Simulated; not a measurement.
# Honeycomb GaAs monolayer in a perpendicular field, part 3 of 3

What dipole does a perpendicular field induce in the honeycomb GaAs monolayer, and does the gap follow? A positive field points along +c.

Plane-wave DFT, PBE-D3(BJ), built-in PAW.

So far, gap along the path (eV): step 3 (atoms held, field 0) 1.23.

**4. Single point, field 0.1 V/Å**

File input.yaml:

```yaml
crystal:
  lattice:
    - [4.0237486032, 0.0, 0.0]
    - [-2.0118743016, 3.4846685088, 0.0]
    - [0.0, 0.0, 18.5876337935]
  atoms:
    - { symbol: As, position: [0.6666666667, 0.3333333333, 0.4841928833] }
    - { symbol: Ga, position: [0.3333333333, 0.6666666667, 0.5158071167] }
kpoints:
  mp_grid: { grid: [12, 12, 1] }
  band_path:
    path: [[0, 0, 0], [0.5, 0, 0], [0.33333333, 0.33333333, 0], [0, 0, 0]]
    npoints: 16
hamiltonian:
  xc: pbe
  dispersion: d3bj
scf:
  occupations: { method: fermi_dirac, width: 0.02585 }
  convergence: { dr2_threshold: 1.0e-10 }
efield:
  axis: 3
  dipole_correction: true
  ramp_position: 0.97
  ramp_width: 0.06
  amplitude: 0.1
output:
  write_potential: true
  write_density: true
  volumetric_format: npy
```

Run with:

```sh
$ dft run input.yaml --threads 2 --pin off --max-ram 3072MiB --backend cpu --events-out ev --progress --plain --runs-dir out
```

Numbers of over 12 decimals in the logs are rounded to 6 here.

What it wrote:

```text
[...]
Crystal: 2 atoms, lattice volume = 260.625 Å³
Basis set: ecut = 420 eV, 5115 PW (Γ)
Bands: 18, of which v1, the nominal top of the filled ones, is band 14 counted from 1 (13 counted from 0)
Symmetry: 6 space group operations
[...]
k-points: 19 of 144 (time reversal used)
[...]
--- Band table (eV; the first three rows and the last of 19) ---
  k-point 0: bands = [... 10 lower, -14.0905, -5.4563, -3.0480, -3.0480, -1.7370, 0.4923, 2.0292, 2.1105]
  k-point 1: bands = [... 10 lower, -14.0250, -5.4868, -3.7904, -3.1842, -1.0280, 0.5774, 1.9575, 2.1368]
  k-point 2: bands = [... 10 lower, -13.8326, -5.8779, -4.4590, -3.5095, -0.3862, 0.7016, 2.0516, 2.3934]
  k-point 18: bands = [... 10 lower, -12.3872, -8.8845, -6.1099, -2.9657, -1.1273, 2.4992, 3.6324, 4.2755]
[key lines of the parts left out:]
SCF converged after 10 iterations
Free energy (F): -8639.324866 eV
Fermi energy:    -2.341485 eV
Dipole field:    D = 0.059255 V/Å  (p = 0.085345 e·Å, saw-weighted, corrected)
```

It took 7.4 s on 2 threads of Arm Neoverse V2, shared host; peak memory 0.44 GiB.

The dipole is 0.0853 e·Å, 0.0251 e·Å from its value without field, and the gap 1.229 eV.

**5. Atoms held, field -0.1 V/Å**

input.yaml: that of step 4 with these lines changed.

```diff
@@ -24,3 +24,3 @@
   ramp_width: 0.06
-  amplitude: 0.1
+  amplitude: -0.1
 output:
```

What it wrote:

```text
[...]
Crystal: 2 atoms, lattice volume = 260.625 Å³
Basis set: ecut = 420 eV, 5115 PW (Γ)
Bands: 18, of which v1, the nominal top of the filled ones, is band 14 counted from 1 (13 counted from 0)
Symmetry: 6 space group operations
[...]
k-points: 19 of 144 (time reversal used)
[...]
--- Band table (eV; the first three rows and the last of 19) ---
  k-point 0: bands = [... 10 lower, -14.0939, -5.4687, -3.0508, -3.0508, -1.7275, 0.3514, 1.6961, 2.1064]
  k-point 1: bands = [... 10 lower, -14.0284, -5.4994, -3.7898, -3.1870, -1.0225, 0.4392, 1.7691, 1.9821]
  k-point 2: bands = [... 10 lower, -13.8361, -5.8879, -4.4599, -3.5124, -0.3891, 0.5938, 1.8932, 2.1971]
  k-point 18: bands = [... 10 lower, -12.3916, -8.8878, -6.1126, -2.9633, -1.1528, 2.4672, 3.6424, 4.1739]
[key lines of the parts left out:]
SCF converged after 10 iterations
Free energy (F): -8639.312818 eV
Fermi energy:    -2.335648 eV
Dipole field:    D = 0.024376 V/Å  (p = 0.035109 e·Å, saw-weighted, corrected)
```

Elapsed: 7.5 s, on 2 threads; peak memory 0.44 GiB.

The dipole is 0.0351 e·Å, -0.0251 e·Å from its value without field, and the gap 1.236 eV.

**6. Response, atoms held**

This step: plane-wave DFT, PBE-D3(BJ), built-in PAW; response to a field along the normal, atoms held.

The dipoles give the slope, and the difference of two potentials shows where the field is screened.

Numbers from this step:

- equivalent conductor thickness p/(ε₀AE): 3.242 Å
- distance between the outer atoms: 0.5876 Å

Table of dipole of the cell by applied field:

```
applied field (V/Å)  dipole of the cell (e·Å)
            -0.1000                    0.0351
             0.0000                    0.0602
             0.1000                    0.0853
```

Local field over the applied field, running mean. From the potentials at -0.1 and 0.1 V/Å; running mean over 2.5 Å. The local field over applied field by z:

```
z (Å)  local field over applied field
 4.01                           0.999
 4.31                           0.999
 4.61                           0.997
 4.91                           0.995
 5.20                           0.990
 5.50                           0.982
 5.80                           0.967
 5.95                           0.956
 6.25                           0.923
 6.54                           0.872
 6.84                           0.798
 7.14                           0.703
 7.44                           0.597
 7.73                           0.490
 8.03                           0.386
 8.33                           0.289
 8.62                           0.198
 8.92                           0.127
 9.22                          0.0923
 9.37                          0.0918
 9.67                           0.124
 9.96                           0.189
10.26                           0.274
10.56                           0.369
10.86                           0.473
11.15                           0.585
11.45                           0.695
11.75                           0.792
12.04                           0.866
12.34                           0.918
12.64                           0.951
12.79                           0.963
13.09                           0.979
13.38                           0.988
13.68                           0.994
13.98                           0.997
14.28                           0.998
14.57                           0.999
```

Electrons, planar mean, per unit field. The induced electron density by z:

```
z (Å)  induced electron density (e/Å³ per V/Å)
  4.5                                   8.6e-6
  5.0                                   2.8e-5
  5.5                                   8.4e-5
  6.0                                   2.4e-4
  6.5                                   6.3e-4
  7.0                                  0.00150
  7.5                                  0.00296
  8.0                                  0.00371
  8.5                                  0.00130
  9.0                                  -6.9e-5
  9.5                                   6.4e-4
 10.0                                 -0.00113
 10.5                                 -0.00370
 11.0                                 -0.00317
 11.5                                 -0.00173
 12.0                                  -7.8e-4
 12.5                                  -3.2e-4
 13.0                                  -1.2e-4
 13.5                                  -4.3e-5
 14.0                                  -1.4e-5
 14.5                                  -4.6e-6
```

The smaller of the gaps on the path and on the k-mesh, counted as 0 under 0.03 eV. Gap against applied field:

```
applied field (V/Å)  gap (eV)
            -0.1000      1.24
             0.0000      1.23
             0.1000      1.23
```

By hand: between -0.1 and 0.1 V/Å the dipole changes by 0.05024 e·Å, a slope of 0.2512 e·Å²/V. A perfect conductor of thickness t has p = ε₀AEt, so t = 180.95 × 0.2512 / 14.021 = 3.24 Å (e/ε₀ = 180.95 V·Å, A in Å²).

The induced dipole is that of a conductor 3.24 Å thick.

**7. Summary of results**

```yaml
gap_without_field: 1.23 eV
ionisation_energy_upper_face: 4.79 eV
electron_affinity_upper_face: 3.56 eV
step_between_the_vacuum_levels: -0.777 eV
equivalent_conductor_thickness_atoms_held: 3.24 Å
```

The induced dipole equals that of a perfect conductor 3.24 Å thick, while the outer atoms lie 0.59 Å apart; an out-of-plane ε follows only once a thickness t is chosen, by 1 − 1/ε = 3.24 Å / t. The two faces differ: the vacuum level above lies 0.78 eV lower than the one below. The gap stays within 0.01 eV of 1.23 eV over the fields run, up to 0.1 V/Å in size. Semilocal functionals give gaps that are too small, and excitons are not included. Spin-orbit coupling is left out.

[Logs are printed without paths, hosts, clocks, repeated set-up lines and the standing remarks that a program may print on its own settings, such as how far it seeks lower states.]

[Hosts, paths, dates, database ids (printed as entryN), source tags and the programs' standing remarks are cut or masked in the printed files.]

[Maps of the electrostatic potential energy from the program leave out the sawtooth potential of an applied field or a dipole correction, so their vacuum need not be flat; planar profiles and work functions include it.]
